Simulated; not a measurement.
## The stack of 2H-NbSeTe under 1T-ZrS2, shifted by a third of the diagonal under a gate

Wanted: Fermi level and gate voltage of the stack of 2H-NbSeTe under 1T-ZrS2, shifted by a third of the diagonal as it is charged.

Program: an electronic-structure code. Level of theory: plane-wave DFT, LDA, built-in PAW. Results are calculated unless marked as measured.

### Step 1. Starting point

The cell holds 6 atoms: 1 Te, 1 Nb, 1 Se, 2 S and 1 Zr. Its edges and angles: a = 3.683 Å, b = 3.683 Å, c = 50.591 Å, α = 90.0°, β = 90.0°, γ = 120.0°. Regions: layer 1: 2H-NbSeTe, 3 atoms (1 Te, 1 Nb and 1 Se); layer 2: 1T-ZrS2, 3 atoms (2 S and 1 Zr). Vacuum lies along c.

### Step 2. Relaxation

The starting cell is a guess, so the in-plane lattice and the atoms are relaxed first, with the slab cut off from its images along the normal.

input.yaml

```yaml
crystal:
  lattice:
    - [3.682716, 0.0, 0.0]
    - [-1.841358, 3.1893256109, 0.0]
    - [0.0, 0.0, 50.5913021411]
  atoms:
    - { symbol: Te, position: [0.3333333333, 0.6666666667, 0.4032313686] }
    - { symbol: Nb, position: [0.0, 0.0, 0.4414774222], spin: 1.0 }
    - { symbol: Se, position: [0.3333333333, 0.6666666667, 0.4742020267] }
    - { symbol: S, position: [0.0, 0.0, 0.5344890696] }
    - { symbol: Zr, position: [0.3333333333, 0.6666666667, 0.5656288505] }
    - { symbol: S, position: [0.6666666667, 0.3333333333, 0.5967686314] }
  periodic: [true, true, false]
magnetization:
  spin_polarized: true
kpoints:
  mp_grid: { grid: [12, 12, 1] }
hamiltonian:
  xc: lda
scf:
  occupations: { method: fermi_dirac, width: 0.05 }
  convergence: { dr2_threshold: 1.0e-09 }
relax:
  f_tol: 0.004
  max_steps: 90
  cell: {}
output:
  write_potential: true
  write_density: true
  volumetric_format: npy
```

Launch:

```console
$ dft run input.yaml --threads 4 --pin off --max-ram 12288MiB --backend cpu --events-out ev --progress --plain --runs-dir out
```

Numbers of over 12 decimals in the logs are rounded to 6 here.

The program printed:

```text
Warning: relax.cell: scf.convergence.dr2_threshold = 1e-9 eV is looser than the 1.53180157818e-10 eV advised for a relaxation that steers and ends on the stress (1e-10 eV for each atom of the cell: 6, times the square of relax.cell.stress_2d_tol = 0.05 N/m over 19.8 Å (the atoms' height at the walk's start and 5 Å past either face), 2.526e-2 GPa, over a crystal's default 0.05). What an SCF threshold leaves in a stress goes as its square root, and in the free energy as the threshold itself, and one threshold admits the most on a small cell: [figures from the program's tests cut] Set scf.convergence.dr2_threshold to 1.53180157818e-10 eV or tighter. [rest of the remark cut]
Engine: dft, x86_64-unknown-linux-gnu
Pseudopotentials: kind: paw
Pseudopotential: Te, paw, valence charge 16, recommended cutoff 420 eV (normal), Te.paw
Pseudopotential: Nb, paw, valence charge 13, recommended cutoff 420 eV (normal), Nb.paw
Pseudopotential: Se, paw, valence charge 16, recommended cutoff 420 eV (normal), Se.paw
Pseudopotential: S, paw, valence charge 6, recommended cutoff 420 eV (normal), S.paw
Pseudopotential: Zr, paw, valence charge 12, recommended cutoff 420 eV (normal), Zr.paw
Functional definition: SPW92
  exchange = slater_x
  correlation = pw_c
Crystal: 6 atoms, lattice volume = 594.214 Å³
Basis set: ecut = 420 eV, 11641 PW (Γ)
Bands: 42, of which v1, the nominal top of the filled ones, is band 35 counted from 1 (34 counted from 0)
Symmetry: 6 space group operations
Space group: P3m1 (ITA 156), of the structure as read, at distance tolerance 8.4e-5 Å
Magnetic group: BNS 156.49 (UNI 1279), of the structure as read, at distance tolerance 8.4e-5 Å
k-points: 19 of 144 (time reversal used)
Non-local potential: Te, projectors of the file, l = 0: 2, l = 1: 2, l = 2: 2, l = 3: 2
Non-local potential: Nb, projectors of the file, l = 0: 3, l = 1: 2, l = 2: 2, l = 3: 1
Non-local potential: Se, projectors of the file, l = 0: 2, l = 1: 2, l = 2: 3, l = 3: 1
Non-local potential: S, projectors of the file, l = 0: 2, l = 1: 2, l = 2: 2
Non-local potential: Zr, projectors of the file, l = 0: 3, l = 1: 2, l = 2: 2, l = 3: 2
PAW form: soft (Blöchl's): semilocal exchange-correlation on the pseudo side does not see the compensation charge
PAW frozen core: Te, regenerated for the run's functional, and the local potential with it (the file was generated under x = pbe(κ = 0.804, μ = 0.219515), c = pbe(β = 0.066725))
PAW frozen core: Nb, regenerated for the run's functional, and the local potential with it (the file was generated under x = pbe(κ = 0.804, μ = 0.219515), c = pbe(β = 0.066725))
PAW frozen core: Se, regenerated for the run's functional, and the local potential with it (the file was generated under x = pbe(κ = 0.804, μ = 0.219515), c = pbe(β = 0.066725))
PAW frozen core: S, regenerated for the run's functional, and the local potential with it (the file was generated under x = pbe(κ = 0.804, μ = 0.219515), c = pbe(β = 0.066725))
PAW frozen core: Zr, regenerated for the run's functional, and the local potential with it (the file was generated under x = pbe(κ = 0.804, μ = 0.219515), c = pbe(β = 0.066725))
PAW one-centre angular grid: Te, 590 points (default); XC on 64 Gauss nodes
PAW one-centre angular grid: Nb, 590 points (default); XC on 64 Gauss nodes
PAW one-centre angular grid: Se, 590 points (default); XC on 64 Gauss nodes
PAW one-centre angular grid: S, 110 points (default); XC on 64 Gauss nodes
PAW one-centre angular grid: Zr, 590 points (default); XC on 64 Gauss nodes
Starting moments: Σ|m| = 1 μB on 1 of 6 sites
Initial wavefunctions: pseudopotential atomic-orbital guess
Functional: x = slater, c = lda
SCF iter   1: F=—  HF=-22476.414584 eV  |F-HF|=—  |Δ(HF+E_count)|=         —  Δρ=1.36e-2 (↑1.36e-2 ↓1.19e-2)  dr2=7.33e0  dr2_m=2.44e-2  M=0.735 μB ∫|m|=0.839 μB  β_m=0.30  ethr=3.10e-3  ⟨swp⟩=13.1  Hψ=9365  notcnv=0  defer=5
Mixer restart at iter 1: flushing history
preconditioner: auto → LDOS  [metal: Δε(μ)=0.053 eV  Ē_g=7.434 eV  σ=0.050 eV  W_gap=0.25  n_scr=30 (ndim 8)  ℏωp=8.8 eV  f_vac=0.726  D(μ)=2.38/eV (n_scr^D=12)]
spin=Collinear: LDOS preconditioning applied to the charge; magnetization (m = ρ↑ − ρ↓) channel mixes plain (no charge-response kernel on spin).
SCF iter   2: F=—  HF=-22475.570489 eV  |F-HF|=—  |Δ(HF+E_count)|=   8.44e-1  Δρ=7.58e-3 (↑7.58e-3 ↓6.69e-3)  dr2=1.91e0  dr2_m=1.03e-2  M=0.693 μB ∫|m|=0.814 μB  β_m=0.44  ethr=3.10e-3  ⟨swp⟩=3.6  Hψ=3136  notcnv=0  defer=48
SCF iter   3: F=—  HF=-22475.414639 eV  |F-HF|=—  |Δ(HF+E_count)|=   1.56e-1  Δρ=2.62e-3 (↑2.61e-3 ↓2.62e-3)  dr2=8.58e-2  dr2_m=2.79e-3  M=0.628 μB ∫|m|=0.731 μB  β_m=0.62  ethr=2.76e-3  ⟨swp⟩=3.1  Hψ=3005  notcnv=0  defer=48
SCF iter   4: F=—  HF=-22475.445798 eV  |F-HF|=—  |Δ(HF+E_count)|=         —  Δρ=1.79e-3 (↑1.79e-3 ↓1.63e-3)  dr2=4.76e-2  dr2_m=1.34e-2  M=0.385 μB ∫|m|=0.430 μB  β_m=0.62  ethr=1.24e-4  ⟨swp⟩=3.9  Hψ=4062  notcnv=0  defer=42
SCF iter   5: F=—  HF=-22475.456464 eV  |F-HF|=—  |Δ(HF+E_count)|=   1.07e-2  Δρ=1.39e-3 (↑1.38e-3 ↓1.39e-3)  dr2=1.65e-1  dr2_m=5.32e-3  M=0.312 μB ∫|m|=0.342 μB  β_m=0.31  ethr=6.89e-5  ⟨swp⟩=3.7  Hψ=3158  notcnv=0  defer=42  recentre
SCF iter   6: F=—  HF=-22475.442125 eV  |F-HF|=—  |Δ(HF+E_count)|=   1.43e-2  Δρ=1.42e-3 (↑1.42e-3 ↓1.26e-3)  dr2=3.02e-2  dr2_m=8.46e-3  M=0.339 μB ∫|m|=0.375 μB  β_m=0.36  ethr=6.89e-5  ⟨swp⟩=3.3  Hψ=2861  notcnv=0  defer=42
SCF iter   7: F=—  HF=-22475.440312 eV  |F-HF|=—  |Δ(HF+E_count)|=   1.81e-3  Δρ=9.82e-4 (↑9.82e-4 ↓9.24e-4)  dr2=1.16e-2  dr2_m=4.21e-3  M=0.274 μB ∫|m|=0.301 μB  β_m=0.35  ethr=4.37e-5  ⟨swp⟩=1.6  Hψ=1976  notcnv=0  defer=42
SCF iter   8: F=—  HF=-22475.439192 eV  |F-HF|=—  |Δ(HF+E_count)|=   1.12e-3  Δρ=4.47e-4 (↑4.47e-4 ↓4.07e-4)  dr2=3.32e-4  dr2_m=9.47e-4  M=0.158 μB ∫|m|=0.170 μB  β_m=0.45  ethr=1.68e-5  ⟨swp⟩=2.4  Hψ=2442  notcnv=0  defer=42
SCF iter   9: F=—  HF=-22475.439579 eV  |F-HF|=—  |Δ(HF+E_count)|=   3.87e-4  Δρ=1.42e-4 (↑1.28e-4 ↓1.42e-4)  dr2=7.78e-5  dr2_m=8.25e-5  M=0.059 μB ∫|m|=0.062 μB  β_m=0.59  ethr=4.81e-7  ⟨swp⟩=3.3  Hψ=3679  notcnv=0  defer=42
SCF iter  10: F=—  HF=-22475.439720 eV  |F-HF|=—  |Δ(HF+E_count)|=   1.41e-4  Δρ=3.80e-5 (↑3.42e-5 ↓3.80e-5)  dr2=1.53e-5  dr2_m=4.40e-6  M=0.011 μB ∫|m|=0.012 μB  β_m=0.65  ethr=1.13e-7  ⟨swp⟩=3.1  Hψ=3545  notcnv=0  defer=42
SCF iter  11: F=—  HF=-22475.439736 eV  |F-HF|=—  |Δ(HF+E_count)|=   1.59e-5  Δρ=1.14e-5 (↑1.01e-5 ↓1.14e-5)  dr2=1.71e-6  dr2_m=3.68e-7  M=0.001 μB ∫|m|=0.001 μB  β_m=0.70  ethr=2.22e-8  ⟨swp⟩=3.0  Hψ=3216  notcnv=0  defer=42
[...]
relax step   7: F+E_penalty+E_count = -22476.12232599 eV  Δ(F+E_penalty+E_count) = -2.570e-5 eV  max|allowed force component| = 8.223e-4 eV/Å  Δτ_max = 0.0028 Å  P = -0.001 N/m  Ω = 552.499 Å³  energy of the carried Pulay correction = +1.487e-3 eV  fix = [c, alpha, beta]  reactions: c -0.000 N/m  (8 SCF iters, accepted)
Initial wavefunctions: pseudopotential atomic-orbital guess (no wavefunctions were taken with the density)
iter 1 solved again at ethr=1.25e-7 eV; its pass at ethr=3.10e-3 eV (dr2=8.62e-5 eV) is discarded
SCF iter   1: F=—  HF=-22476.120910 eV  |F-HF|=—  |Δ(HF+E_count)|=         —  Δρ=1.54e-5 (↑1.54e-5 ↓1.54e-5)  dr2=6.74e-7  dr2_m=2.40e-11  M=-0.000 μB ∫|m|=0.000 μB  β_m=0.65  ethr=1.25e-7  ⟨swp⟩=6.1  Hψ=17494  notcnv=0
preconditioner: auto → LDOS  [metal: Δε(μ)=0.063 eV  Ē_g=7.426 eV  σ=0.050 eV  W_gap=0.30  n_scr=26 (ndim 8)  ℏωp=9.1 eV  f_vac=0.740  D(μ)=3.49/eV (n_scr^D=16)]
spin=Collinear: LDOS preconditioning applied to the charge; magnetization (m = ρ↑ − ρ↓) channel mixes plain (no charge-response kernel on spin).
SCF iter   2: F=—  HF=-22476.120963 eV  |F-HF|=—  |Δ(HF+E_count)|=   5.30e-5  Δρ=5.43e-6 (↑5.43e-6 ↓5.43e-6)  dr2=1.47e-7  dr2_m=1.34e-11  M=-0.000 μB ∫|m|=0.000 μB  β_m=0.52  ethr=9.76e-10  ⟨swp⟩=3.2  Hψ=3770  notcnv=0
SCF iter   3: F=—  HF=-22476.120963 eV  |F-HF|=—  |Δ(HF+E_count)|=   3.89e-8  Δρ=2.15e-6 (↑2.15e-6 ↓2.15e-6)  dr2=3.79e-8  dr2_m=7.37e-12  M=-0.000 μB ∫|m|=0.000 μB  β_m=0.57  ethr=2.14e-10  ⟨swp⟩=2.9  Hψ=3393  notcnv=0
SCF iter   4: F=—  HF=-22476.120963 eV  |F-HF|=—  |Δ(HF+E_count)|=   1.73e-8  Δρ=8.28e-7 (↑8.28e-7 ↓8.27e-7)  dr2=6.16e-8  dr2_m=3.49e-12  M=-0.000 μB ∫|m|=0.000 μB  β_m=0.44  ethr=5.49e-11  ⟨swp⟩=3.1  Hψ=2644  notcnv=0
SCF iter   5: F=—  HF=-22476.120963 eV  |F-HF|=—  |Δ(HF+E_count)|=   6.97e-9  Δρ=2.50e-7 (↑2.50e-7 ↓2.50e-7)  dr2=9.47e-10  dr2_m=1.95e-12  M=-0.000 μB ∫|m|=0.000 μB  β_m=0.50  ethr=5.49e-11  ⟨swp⟩=2.7  Hψ=2241  notcnv=0
SCF iter   6: F=-22476.120963 eV  HF=-22476.120963 eV  |F-HF|=2.33e-10  |Δ(HF+E_count)|=  5.02e-10  Δρ=9.92e-8 (↑9.92e-8 ↓9.48e-8)  dr2=4.34e-10  dr2_m=6.00e-13  M=-0.000 μB ∫|m|=0.000 μB  ethr=1.37e-12  ⟨swp⟩=11.7  Hψ=12683  notcnv=0
the starting moments were not kept: the SCF closed with an absolute magnetisation of 5.4e-6 μB, where they sum to 1 μB in size (1 site). That is at most 0.1 of that sum. Measured as dr2_m measures the in/out step, that magnetisation stands 4.0e-12 eV from none, at or under the dr2_threshold of 1.0e-9 eV: it is no larger than a step whose dr2_m would equal this threshold.
SCF 8 converged in 6 iterations: F = -22476.120963 eV  dr2 = 4.34e-10
relax step   8: F+E_penalty+E_count = -22476.12096295 eV  Δ(F+E_penalty+E_count) = +1.363e-3 eV  max|allowed force component| = 8.196e-4 eV/Å  Δτ_max = 0.0000 Å  P = -0.007 N/m  Ω = 552.499 Å³  fix = [c, alpha, beta]  reactions: c -0.000 N/m  stress off target by 6.85e-3 N/m on what of the cell is left free  SCF on the basis re-selected at this cell (its energy is not comparable with the rows above)  (6 SCF iters)
basis re-selected at this cell: Δ(F+E_penalty+E_count) = +1.363e-3 eV, ΔP = -0.006 N/m vs the last step (what re-selecting the basis moved, of the pressure what is left beyond the Pulay correction that the steps carried, after the strain that the cell walked since its last selection, with what the two solves' SCF thresholds leave and, on support functions, any second-order correction that the steps lacked; it is no measure of the basis error at this ecutwfc). The dense FFT grid was sized anew with the basis: this SCF ran on 24×24×360 points, the steps before it on 25×25×360, so part of this shift can come from that change (see relax.cell in the input reference). [rest of the remark cut]
WARN: The output density's exchange-correlation potential varies sharply where the density is thin. Do not read a vacuum level from v_tot or v_xc, or from such a field of the output density. On a cell that repeats whose density bears no net charge and no dipole along the vacuum's axis use v_es (v_loc + v_h of the components); under efield.dipole_correction with no amplitude use v_es + v_field, which holds any externa [...]
SCF converged after 6 iterations
Magnetization: -0.0000 μB (34.5000 up, 34.5000 down)
Absolute magnetization: 0.0000 μB (∫|ρ↑−ρ↓|, with the PAW one-centre terms)
Spin contamination: 0.0000 ħ² per cell (⟨S²⟩ above its minimum at these occupations)
Per-site moments (μB) at R_I (Å): [(-1.0520905480271855e-7, 1.151006), (-2.741847903084774e-6, 1.058488), (-2.2561264592970017e-7, 1.058488), (-1.4317308785817103e-8, 1.041745), (1.3212453459309656e-8, 1.039692), (-1.4839677282392276e-9, 1.039692)]
Free energy (F): -22476.120963 eV
Harris-Foulkes:  -22476.120963 eV  (|F-HF|=2.33e-10)
Internal energy: -22476.092993 eV  (E = F + TS)
E sigma→0 (E₀):  -22476.106978 eV
Entropy (-TS):   -0.027969 eV (-4.662 meV/atom)
Fermi energy:    -5.623778 eV
--- Per-component energies (eV) ---
  E_band       = -1943.937837
  E_kinetic    = 1247.789240
  E_local      = -360625.266668  (includes V_loc(G=0)·N_el)
  E_nonlocal   = -628.157728
  E_hartree    = 179610.466411
  E_xc         = -757.284290
  E_vxc        = -785.163038  (∫ρ·V_xc dr)
  E_paw        = -13288.684748  (= ΣΔE_a)
  E_vpaw       = -374.066936  (= ΣTr[D̂ρ^β])
  E_aug_tail   = -0.000747  (compensation charges beyond the density's cutoff)
  E_ewald      = 171961.047023
  E_core_change = 3.998514  (= ΣΔE_core)
  E_smearing   = -0.027969  (= −TS)
  E_closure    = -0.000000  (closes the sum)
  Σ components = -22476.120963   (vs F -22476.120963, Δ=0.00e0)
--- Forces (eV/Å), atoms counted from 1 ---
  atom   1  Te    -0.00000000     0.00000000    -0.00082991
  atom   2  Nb     0.00000000     0.00000000     0.00040481
  atom   3  Se     0.00000000     0.00000000    -0.00112309
  atom   4  S      0.00000000    -0.00000000     0.00004727
  atom   5  Zr     0.00000000     0.00000000    -0.00000474
  atom   6  S      0.00000000    -0.00000000    -0.00031533
  max |Σ_I F_I| component: 1.82e-3 eV/Å
--- 2D stress c σ (N/m, compression-positive) ---
       -0.006845      -0.000000      -0.000000
       -0.000000      -0.006845       0.000000
       -0.000000       0.000000      -0.000000
  P = ½ c Tr σ = -0.0068 N/m
--- Band table (eV; the first three rows and the last of 38) ---
  k-point 0 ↑: bands = [... 31 lower, -6.1697, -6.0960, -6.0960, -4.7721, -4.5700, -4.5700, -3.7067, -2.6668, ... 3 higher]
  k-point 1 ↑: bands = [... 31 lower, -6.3922, -6.2161, -6.2141, -4.8846, -4.4925, -4.2827, -3.6286, -2.7994, ... 3 higher]
  k-point 2 ↑: bands = [... 31 lower, -6.7232, -6.4116, -6.3928, -5.2559, -4.6115, -3.7517, -3.4213, -3.2578, ... 3 higher]
  k-point 18 ↓: bands = [... 31 lower, -7.9202, -7.8336, -6.9909, -5.2455, -3.9635, -3.6523, -3.1334, -3.0495, ... 3 higher]
  the weakly bound empty levels are not read free of the cell's end (no_gap_told)
--- Relaxed structure (7 steps of the walk, 6 accepted, 1 SCFs on fresh bases) ---
  F+E_penalty+E_count = -22476.12096295 eV   max|allowed force component| = 8.196e-4 eV/Å   (the final SCF, on the basis selected at the relaxed cell)
  cell:  # Å, volume = 552.4989 Å³
    - [3.551097, 0.0, 0]
    - [-1.775548, 3.075340, 0]
    - [0, 0, 50.5913021411]
  atoms:
    - { symbol: Te, position: [0.333333, 0.666667, 0.408238] }
    - { symbol: Nb, position: [-8.093074806250274e-18, -3.083952846216892e-17, 0.445650] }
    - { symbol: Se, position: [0.333333, 0.666667, 0.476151] }
    - { symbol: S, position: [-1.402424345234966e-17, -3.083952846216892e-17, 0.532829] }
    - { symbol: Zr, position: [0.333333, 0.666667, 0.561976] }
    - { symbol: S, position: [0.666667, 0.333333, 0.590954] }
```

It took 2.4 min on 4 threads of Intel Xeon 6975P-C (Granite Rapids), shared host; peak memory 1.5 GiB.

The steps of the relaxation:

| step | energy less that of the first step (eV) | largest force component (eV/Å) | volume (Å³) |
| --- | --- | --- | --- |
| 1 | 0.0000 | 1.7429 | 594.21 |
| 2 | -0.5401 | 0.6582 | 576.22 |
| 3 | -0.6762 | 0.1858 | 554.26 |
| 4 | -0.6631 | 0.1726 | 551.76 |
| 5 | -0.6819 | 0.0336 | 552.39 |
| 6 | -0.6826 | 0.0225 | 552.39 |
| 7 | -0.6826 | 0.0008 | 552.50 |
| 8* | -0.6812 | 0.0008 | 552.50 |

Relaxation steps marked * repeat the geometry before them on a plane-wave basis chosen anew for their cell, so energy and pressure can jump there. Relaxation step 4 was tried and not accepted.

Forces are held to the 6 operations that the run works with; a distortion that breaks them can't arise in this run.

| cell as run | before | after | change |
| --- | --- | --- | --- |
| a (Å) | 3.683 | 3.551 | -3.6 % |
| b (Å) | 3.683 | 3.551 | -3.6 % |

The atoms that moved most (Å, along periodic axes as changes of fractional coordinates times the final cell, across vacuum about the mean position):

| atom | dx | dy | dz | length |
| --- | --- | --- | --- | --- |
| S6 | 0.000 | 0.000 | -0.294 | 0.294 |
| Te1 | 0.000 | 0.000 | 0.253 | 0.253 |
| Nb2 | 0.000 | 0.000 | 0.211 | 0.211 |
| Zr5 | 0.000 | 0.000 | -0.185 | 0.185 |
| Se3 | 0.000 | 0.000 | 0.099 | 0.099 |
| S4 | 0.000 | 0.000 | -0.084 | 0.084 |

Final coordinates:

```xyz
6
Lattice="3.5511 0.0000 0.0000 -1.7755 3.0753 0.0000 0.0000 0.0000 50.5913" Properties=species:S:1:pos:R:3
Te    0.0000    2.0502   20.6533
Nb    0.0000    0.0000   22.5460
Se    0.0000    2.0502   24.0891
S     0.0000    0.0000   26.9565
Zr    0.0000    2.0502   28.4311
S     1.7755    1.0251   29.8971
```

This step gave:

```
energy at zero smearing : -22476.1070 eV
```

The lattice constant a goes from 3.683 to 3.551 Å.

(Part 1 of 3 ends here.)

[Logs are printed without paths, hosts, clocks, repeated set-up lines and the standing remarks that a program may print on its own settings, such as how far it seeks lower states.]

[Hosts, paths, dates, database ids (printed as entryN), source tags and the programs' standing remarks are cut or masked in the printed files.]

[Maps of the electrostatic potential energy from the program leave out the sawtooth potential of an applied field or a dipole correction, so their vacuum need not be flat; planar profiles and work functions include it.]
